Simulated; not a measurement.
The system is armchair GaN nanoribbon (N = 10, H edges).

The cell holds 24 atoms: 10 Ga, 10 N and 4 H. Cell: a = 24.069 Å, b = 7.000 Å, c = 5.568 Å, α = 90.0°, β = 90.0°, γ = 90.0°. Vacuum lies along a and b. The structure's axis is c.

```xyz
24
Lattice="24.0690 0.0000 0.0000 0.0000 7.0000 0.0000 0.0000 0.0000 5.5680" Properties=species:S:1:pos:R:3
Ga    4.7829    3.5000    5.5449
Ga    8.0166    3.5000    0.0174
Ga   11.2287    3.5000    0.0160
Ga   14.4383    3.5000    0.0162
Ga   17.6407    3.5000    0.0214
N     4.8800    3.5000    1.8068
N     8.0270    3.5000    1.8713
N    11.2351    3.5000    1.8711
N    14.4465    3.5000    1.8717
N    17.6621    3.5000    1.8734
H    20.6419    3.5000    1.9973
H     4.0030    3.5000    2.3250
Ga    6.4283    3.5000    2.8054
Ga    9.6307    3.5000    2.8002
Ga   12.8403    3.5000    2.8000
Ga   16.0524    3.5000    2.8014
Ga   19.2861    3.5000    2.7608
N     6.4069    3.5000    4.6574
N     9.6225    3.5000    4.6557
N    12.8339    3.5000    4.6551
N    16.0420    3.5000    4.6553
N    19.1890    3.5000    4.5908
H     3.4271    3.5000    4.7813
H    20.0660    3.5000    5.1090
```

Method: DFT PBE, plane waves, PAW; bands of a perfect wire. Settings: cutoff 420 eV, 1×1×15 k-mesh, Fermi-Dirac occupations, smearing width 0.05 eV, PAW set soft 2.

What does the calculation give for the electronic bands?

The 184 valence electrons fill 92 bands exactly, which allows a gap. The path shows a direct gap of 2.38 eV (valence top at Γ, conduction bottom at Γ).

The electronic bands at the labelled points (eV, zero at the Fermi level; v1 is the highest filled band, c1 the lowest empty one):

| point | v4 | v3 | v2 | v1 | c1 | c2 | c3 | c4 |
| --- | --- | --- | --- | --- | --- | --- | --- | --- |
| Γ | -1.43 | -1.37 | -1.24 | -1.22 | 1.16 | 1.87 | 2.65 | 3.29 |
| halfway | -1.76 | -1.57 | -1.45 | -1.41 | 1.81 | 2.24 | 2.78 | 3.25 |
| Z | -1.85 | -1.85 | -1.59 | -1.59 | 2.88 | 2.88 | 3.14 | 3.14 |

Measured cost: 5 min on 4 threads of Arm Neoverse V1, shared host (SCF, bands and DOS, PBE, Ga5H2N5, 24 atoms, k-mesh 1×1×15, cutoff 420 eV).

[Logs are printed without paths, hosts, clocks, repeated set-up lines and the standing remarks that a program may print on its own settings, such as how far it seeks lower states.]

[Hosts, paths, dates, database ids (printed as entryN), source tags and the programs' standing remarks are cut or masked in the printed files.]
